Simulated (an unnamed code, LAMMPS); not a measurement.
# How settings change the result for glassy 75Sc2O3-25SiO2 (mol %) (72 atoms), part 2 of 4

One fixed geometry of glassy 75Sc2O3-25SiO2 (mol %) (72 atoms) is solved on a ladder of settings. A setting counts as converged where the r.m.s. difference of forces stays under 1 % of the r.m.s. force.

unnamed code; Kohn-Sham DFT, PBE, PAW (set soft_2), plane waves.

The cell: 24 Sc, 4 Si and 44 O. The quench rate of 20 K/ps is many orders above laboratory rates. The starting topology of bonds comes from the classical model. Only the Γ point is sampled in the main run, in a cell whose shortest periodic width is 10 Å.

So far. Step 4 (K-mesh 2×2×2): Forces differ from the reference by 17 meV/Å r.m.s., 2.0 % of their size, over a tolerance of 1 %; the energy by -2.3 meV/atom and the gap by -0.076 eV. It took 2.3 min and 10 cycles; the reference's time can't be set against it, since the two runs asked for unlike analyses. This is the tighter run, so the reference isn't converged in this setting (nor is this run shown to be).

### 5. RPW86 exchange with PBE correlation+rVV10

The model changes to rPW86 exchange with PBE correlation+rVV10: the semilocal functional is swapped along with the treatment of dispersion, so the differences belong to both.

This step: Kohn-Sham DFT, rPW86 exchange with PBE correlation+rVV10, PAW (set soft_2), plane waves (unnamed code).

input.yaml reads:

```yaml
crystal:
  lattice:
    - [9.74808, 0.0, 0.0]
    - [0.0, 9.74808, 0.0]
    - [0.0, 0.0, 9.74808]
  atoms:
    [... the 72 atom lines of step 3 ...]
kpoints:
  mp_grid: { grid: [1, 1, 1] }
hamiltonian:
  xc: { exchange: rpw86, correlation: pbe }
  dispersion: rvv10
scf:
  occupations: { method: gaussian, width: 0.05 }
output:
  forces: true
  stress: true
  populations: true
  dos:
    method: { smearing: { sigma: 0.1 } }
    de: 0.1
    projected: { site_lists: { O: [O], Sc: [Sc], Si: [Si] } }
  eigenvalues: true
```

Run with:

```console
dft run input.yaml --threads 4 --pin off --max-ram 8192MiB --backend cpu --events-out ev --progress --plain --runs-dir out
```

Numbers of over 12 decimals in the logs are rounded to 6 here.

The log of the run:

```text
[...]
Crystal: 72 atoms, lattice volume = 926.312 Å³
Basis set: ecut = 420 eV, 18037 PW (Γ), exchange–correlation on 150×150×150 points (8 copies of the dense FFT grid, shifted against one another)
Bands: 344, of which v1, the nominal top of the filled ones, is band 272 counted from 1 (271 counted from 0)
Symmetry: 1 space group operations
[...]
k-points: 1
[... 4 lines on functional and potentials left out ...]
rVV10 density: all electrons in the spheres
[...]
SCF iter   1: F=—  HF=-79597.635431 eV  |F-HF|=—  |Δ(HF+E_count)|=         —  Δρ=1.13e-2  dr2=6.91e-1  ethr=1.77e-3  ⟨swp⟩=5.0  Hψ=1278  notcnv=0  defer=18
[...]
SCF iter   9: F=—  HF=-79597.453094 eV  |F-HF|=—  |Δ(HF+E_count)|=   3.29e-7  Δρ=8.70e-6  dr2=6.40e-7  ethr=3.61e-10  ⟨swp⟩=2.0  Hψ=452  notcnv=0  defer=68
SCF iter  10: F=-79597.453093 eV  HF=-79597.453093 eV  |F-HF|=2.89e-8  |Δ(HF+E_count)|=   1.28e-7  Δρ=2.53e-6  dr2=5.48e-8  ethr=1.84e-11  ⟨swp⟩=10.0  Hψ=1581  notcnv=0
SCF 1 converged in 10 iterations: F = -79597.453093 eV  dr2 = 5.48e-8
[...]
SCF converged after 10 iterations
Free energy (F): -79597.453093 eV
[...]
Internal energy: -79597.453093 eV  (E = F + TS)
E sigma→0 (E₀):  -79597.453093 eV
Fermi energy:    8.497127 eV
[...]
Σ components = -79597.453093   (vs F -79597.453093, Δ=0.00e0)
--- Forces (eV/Å), atoms counted from 1 ---
  atom   1  Sc     0.57704948    -0.61945023     0.33067257
  atom   2  Sc     0.23514696     0.01144473    -0.49063945
  atom   3  Sc     0.13568084     0.16860323    -0.16453103
  atom   4  Sc    -0.20556839    -0.18300272     0.23386573
[...]
atom  72  O     -1.51412596     0.96480563    -0.70155256
  max |Σ_I F_I| component: 6.69e-4 eV/Å
--- Stress (GPa, compression-positive) ---
        1.330410      -0.859995      -0.190893
       -0.860001       0.016576      -0.245416
       -0.190893      -0.245412      -0.043433
  P = ⅓ Tr σ = 0.4345 GPa (4.345 kbar)
--- Band table (eV) ---
[...]
--- Löwdin populations: 72 sites ---
  site symbol       q [e]
     0     Sc      9.8205
     1     Sc      9.7717
     2     Sc      9.7415
[...]
71      O      6.7751
  spilling = 0.004559 (of n_electrons = 544.000000)
```

Wall time 23 s (4 threads of Arm Neoverse V1, shared host); peak memory 1.5 GiB; 86 s of CPU time.

Keys that differ from the reference: hamiltonian.dispersion = "rvv10", hamiltonian.xc removed, hamiltonian.xc.correlation = "pbe" and hamiltonian.xc.exchange = "rpw86".

Forces differ from the reference by 64 meV/Å r.m.s., 7.7 % of their size; the pressure by +0.65 GPa and the gap by -0.036 eV. It took 23 s and 10 cycles; the reference's time can't be set against it, since the two runs asked for unlike analyses.

### 6. Cutoff 200 eV

A lower cutoff means fewer plane waves; the question is what that does to the forces. It goes from 420 to 200 eV.

This step: Kohn-Sham DFT, PBE, PAW (set soft_2), plane waves (unnamed code).

input.yaml, the sections that differ from step 5:

```yaml
hamiltonian:
  xc: pbe
output:
  forces: true
  stress: true
  populations: intrinsic
  dos:
    method: { smearing: { sigma: 0.15 } }
    de: 0.1
    projected: { site_lists: { O: [O], Sc: [Sc], Si: [Si] } }
  eigenvalues: true
basis:
  ecutwfc: "200 eV"
# crystal, kpoints, scf: as in step 5
```

The log of the run:

```text
Warning: basis.ecutwfc = 200 eV is below the records' recommended 420 eV, and the density's cutoff is lower with it unless basis.ecutrho_ratio is high enough to keep the records' density cutoff: compare with a run at a higher cutoff
[...]
Crystal: 72 atoms, lattice volume = 926.312 Å³
Basis set: ecut = 200 eV, 6031 PW (Γ), exchange–correlation on 90×90×90 points (8 copies of the dense FFT grid, shifted against one another)
Bands: 344, of which v1, the nominal top of the filled ones, is band 272 counted from 1 (271 counted from 0)
Symmetry: 1 space group operations
[...]
k-points: 1
[...]
SCF iter   1: F=—  HF=-78599.839008 eV  |F-HF|=—  |Δ(HF+E_count)|=         —  Δρ=1.34e-1  dr2=7.38e1  ethr=1.77e-3  ⟨swp⟩=5.0  Hψ=1289  notcnv=0  defer=19
[...]
SCF iter  12: F=-78577.588008 eV  HF=-78577.588007 eV  |F-HF|=8.73e-9  |Δ(HF+E_count)|=   7.93e-9  Δρ=2.11e-6  dr2=4.20e-8  ethr=1.84e-11  ⟨swp⟩=11.0  Hψ=1443  notcnv=0
SCF 1 converged in 12 iterations: F = -78577.588008 eV  dr2 = 4.20e-8
[...]
SCF converged after 12 iterations
Free energy (F): -78577.588008 eV
[...]
Internal energy: -78577.588008 eV  (E = F + TS)
E sigma→0 (E₀):  -78577.588008 eV
Fermi energy:    8.708369 eV
[...]
--- Forces (eV/Å), atoms counted from 1 ---
  atom   1  Sc     1.13890686    -0.46065147     0.00840386
  atom   2  Sc     0.64488220     0.55657202    -0.51670403
  atom   3  Sc     0.12052310     0.77983407    -0.02732929
  atom   4  Sc    -0.53791405    -0.78737859    -0.64257124
  atom   5  Sc     0.67331655     0.11974570    -0.72432465
  atom   6  Sc     0.03543267    -0.50067634     0.45967425
  atom   7  Sc    -1.46016741    -1.43676728     0.54640604
  atom   8  Sc    -2.07640699     1.17272881    -1.15236170
  atom   9  Sc     1.41066816    -0.41424556    -0.36832843
  atom  10  Sc    -1.43456074     0.25688631    -0.89232272
  atom  11  Sc    -0.04759148     0.16998407    -0.73834308
  atom  12  Sc     1.89585258    -0.67923724    -1.09855715
  atom  13  Sc     1.33339636    -0.94022075    -0.53444786
  atom  14  Sc    -0.61834765    -0.34906722     0.63262046
[...]
atom  71  O     -1.09197711    -1.03911407     1.34881574
  atom  72  O     -2.41657295     1.26977917    -1.01889283
  max |Σ_I F_I| component: 5.82e-3 eV/Å
--- Stress (GPa, compression-positive) ---
       -2.849689      -0.892217       0.428140
       -0.892217      -3.706099      -0.237804
        0.428140      -0.237804      -4.441279
  P = ⅓ Tr σ = -3.6657 GPa (-36.657 kbar)
--- Band table (eV) ---
[...]
--- intrinsic populations: 72 sites ---
  site symbol       q [e]
     0     Sc      9.8066
     1     Sc      9.7530
     2     Sc      9.7147
[...]
71      O      6.8732
  spilling = 0.000000 (of n_electrons = 544.000000)
```

It took 7.1 s on 4 threads; peak memory 0.63 GiB.

The program notes that the cutoff lies under the one recommended for these potentials.

Forces differ from the reference by 370 meV/Å r.m.s., 45 % of their size, far over a tolerance of 1 %; the energy by +4372 meV/atom, the pressure by -3.4 GPa and the gap by -0.043 eV. The setting is coarser than the default on purpose.

### 7. Support functions medium

The cell is solved in localised support functions. Besides, the program derives a nominal cutoff of 464 eV for this run, against the reference's 420.

This step: Kohn-Sham DFT, PBE, PAW (set soft_2), localised support functions (medium) (unnamed code).

input.yaml, the sections that differ from step 6:

```yaml
scf:
  occupations: { method: gaussian, width: 0.05 }
  eigensolver: { kind: { support_functions: { accuracy: medium } } }
  max_iter: 150
output:
  forces: true
  stress: true
  populations: true
  dos:
    method: { smearing: { sigma: 0.1 } }
    de: 0.1
    projected: { site_lists: { O: [O], Sc: [Sc], Si: [Si] } }
  eigenvalues: true
# crystal, kpoints, hamiltonian: as in step 6
# basis: removed
```

The log of the run:

```text
Warning: scf.eigensolver.kind.support_functions: disabling space-group detection — the functions' gradient is summed over unrotated k-points, so no spatial operation reduces the k-mesh or symmetrises the density; time reversal is kept, so that k and −k are solved as one point where they differ and the mesh holds both, and exact exchange and, on two spinor components, a DFT+U term hold to it where the run has them: [...]
Warning: basis.ecutwfc = 464 eV, auto-derived: no grid that the accuracy of the support functions lays serves the files at the lower one that their records recommend; a deck with other species or settings can derive another value
settings of this run that can trade accuracy for cost: scf.eigensolver.kind.support_functions [...]
[...]
Crystal: 72 atoms, lattice volume = 926.312 Å³
Basis set: ecut = 464 eV, 21079 PW (Γ), exchange–correlation on 144×144×144 points (8 copies of the dense FFT grid, shifted against one another)
Bands: 327, of which v1, the nominal top of the filled ones, is band 272 counted from 1 (271 counted from 0)
Symmetry: 1 space group operations
k-points: 1
[...]
SCF iter   1: F=—  HF=-78889.883376 eV  |F-HF|=—  |Δ(HF+E_count)|=         —  Δρ=9.96e-2  dr2=2.57e2  ethr=1.00e-1
[...]
SCF iter  13: F=—  HF=-78892.713422 eV  |F-HF|=—  |Δ(HF+E_count)|=   1.05e-3  Δρ=1.32e-5  dr2=3.48e-6  ethr=2.51e-9  κ⁻¹=1.4e-5(r=7)
SCF iter  14: F=-78892.714286 eV  HF=-78892.714286 eV  |F-HF|=1.45e-7  |Δ(HF+E_count)|=   8.64e-4  Δρ=5.65e-6  dr2=6.50e-7  ethr=6.40e-10
SCF 1 converged in 14 iterations: F = -78892.726446 eV  dr2 = 6.50e-7
[...]
output.dos: on the support functions the solved levels are converged up to 2.953 eV from the Fermi level, so that the curves end at 2.363 eV, below the run's highest bands: a larger scf.n_extra_bands or scf.max_iter (beside forces or a stress its default or more) can extend them
SCF converged after 14 iterations
Stability not checked: this state was not tested for a lower state beside it, because the mixer in use, unlike msr1, does not test its closes by its own steps (another_mixer; see scf.mixing.algorithm and scf.lower_state_search)
Free energy (F): -78892.726446 eV
[...]
Internal energy: -78892.726446 eV  (E = F + TS)
E sigma→0 (E₀):  -78892.726446 eV
Fermi energy:    8.578684 eV
[...]
Σ components = -78892.726446   (vs F -78892.726446, Δ=0.00e0)
--- Forces (eV/Å), atoms counted from 1 ---
  atom   1  Sc     0.57312700    -0.65309765     0.37625440
  atom   2  Sc     0.26293158    -0.10901641    -0.47824838
  atom   3  Sc     0.20463688     0.25257259    -0.12136917
  atom   4  Sc    -0.12854473    -0.23047153     0.06001430
[...]
atom  72  O     -1.52937700     0.90945942    -0.68205457
  max |Σ_I F_I| component: 1.88e-3 eV/Å
--- Stress (GPa, compression-positive) ---
        0.648345      -0.843680      -0.107452
       -0.843684      -0.691373      -0.216718
       -0.107452      -0.216720      -0.590618
  P = ⅓ Tr σ = -0.2112 GPa (-2.112 kbar)
--- Band table (eV) ---
[...]
--- Löwdin populations: 72 sites ---
  site symbol       q [e]
     0     Sc      9.8179
     1     Sc      9.7651
     2     Sc      9.7343
[...]
71      O      6.7759
  spilling = 0.004650 (of n_electrons = 544.000000)
[...]
```

It took 2.7 min on 4 threads; peak memory 2.8 GiB.

The program notes that the band table was not solved further than the SCF left it and it switched symmetry off.

Keys that differ from the reference: support_functions.accuracy = "medium" and scf.max_iter = 150.

Forces differ from the reference by 0.55 meV/Å r.m.s., 0.066 % of their size, well within a tolerance of 1 %; the energy by -4.8 meV/atom. It took 2.7 min and 14 cycles; the reference's time can't be set against it, since the two runs asked for unlike analyses.

### 8. Functional BLYP

BLYP pairs Becke exchange with LYP correlation, a common choice for molecules and liquids; it tends to underbind solids.

This step: Kohn-Sham DFT, BLYP, PAW (set soft_2), plane waves (unnamed code).

input.yaml, the sections that differ from step 7:

```yaml
hamiltonian:
  xc: blyp
scf:
  occupations: { method: gaussian, width: 0.05 }
output:
  forces: true
  stress: true
  populations: true
  dos:
    method: { smearing: { sigma: 0.08 } }
    de: 0.1
    projected: { site_lists: { O: [O], Sc: [Sc], Si: [Si] } }
  eigenvalues: true
# crystal, kpoints: as in step 7
```

The log of the run:

```text
[...]
Crystal: 72 atoms, lattice volume = 926.312 Å³
Basis set: ecut = 420 eV, 18037 PW (Γ), exchange–correlation on 144×144×144 points (8 copies of the dense FFT grid, shifted against one another)
Bands: 344, of which v1, the nominal top of the filled ones, is band 272 counted from 1 (271 counted from 0)
Symmetry: 1 space group operations
[...]
k-points: 1
[...]
SCF iter   1: F=—  HF=-79146.438795 eV  |F-HF|=—  |Δ(HF+E_count)|=         —  Δρ=1.86e-2  dr2=2.28e0  ethr=1.77e-3  ⟨swp⟩=5.0  Hψ=1287  notcnv=0  defer=13
[...]
SCF iter   9: F=—  HF=-79145.864276 eV  |F-HF|=—  |Δ(HF+E_count)|=   6.68e-7  Δρ=7.64e-6  dr2=4.98e-7  ethr=5.67e-10  ⟨swp⟩=2.0  Hψ=457  notcnv=0  defer=63
SCF iter  10: F=-79145.864276 eV  HF=-79145.864276 eV  |F-HF|=6.18e-9  |Δ(HF+E_count)|=   1.26e-7  Δρ=3.04e-6  dr2=7.99e-8  ethr=1.84e-11  ⟨swp⟩=12.0  Hψ=1535  notcnv=0
SCF 1 converged in 10 iterations: F = -79145.864276 eV  dr2 = 7.99e-8
[...]
SCF converged after 10 iterations
Free energy (F): -79145.864276 eV
[...]
Internal energy: -79145.864276 eV  (E = F + TS)
E sigma→0 (E₀):  -79145.864276 eV
Fermi energy:    8.855732 eV
[...]
Σ components = -79145.864276   (vs F -79145.864276, Δ=0.00e0)
--- Forces (eV/Å), atoms counted from 1 ---
  atom   1  Sc     0.60021780    -0.64430094     0.34945207
  atom   2  Sc     0.25348545    -0.03833428    -0.48323865
  atom   3  Sc     0.16762869     0.19891306    -0.14569493
  atom   4  Sc    -0.16810883    -0.22227223     0.15554608
[...]
atom  72  O     -1.44155827     0.87522786    -0.65272139
  max |Σ_I F_I| component: 1.22e-4 eV/Å
--- Stress (GPa, compression-positive) ---
        3.949770      -0.835381      -0.153635
       -0.835379       2.570701      -0.204523
       -0.153634      -0.204524       2.681320
  P = ⅓ Tr σ = 3.0673 GPa (30.673 kbar)
--- Band table (eV) ---
[...]
--- Löwdin populations: 72 sites ---
  site symbol       q [e]
     0     Sc      9.8081
     1     Sc      9.7585
     2     Sc      9.7292
[...]
71      O      6.7871
  spilling = 0.004405 (of n_electrons = 544.000000)
```

It took 15 s on 4 threads; peak memory 1.3 GiB; 56 s of CPU time.

Forces differ from the reference by 44 meV/Å r.m.s., 5.2 % of their size; the pressure by +3.3 GPa and the gap by -0.013 eV.

(Continued in part 3 of 4.)

[Logs are printed without paths, hosts, clocks, repeated set-up lines and the standing remarks that a program may print on its own settings, such as how far it seeks lower states.]

[Hosts, paths, dates, database ids (printed as entryN), source tags and the programs' standing remarks are cut or masked in the printed files.]
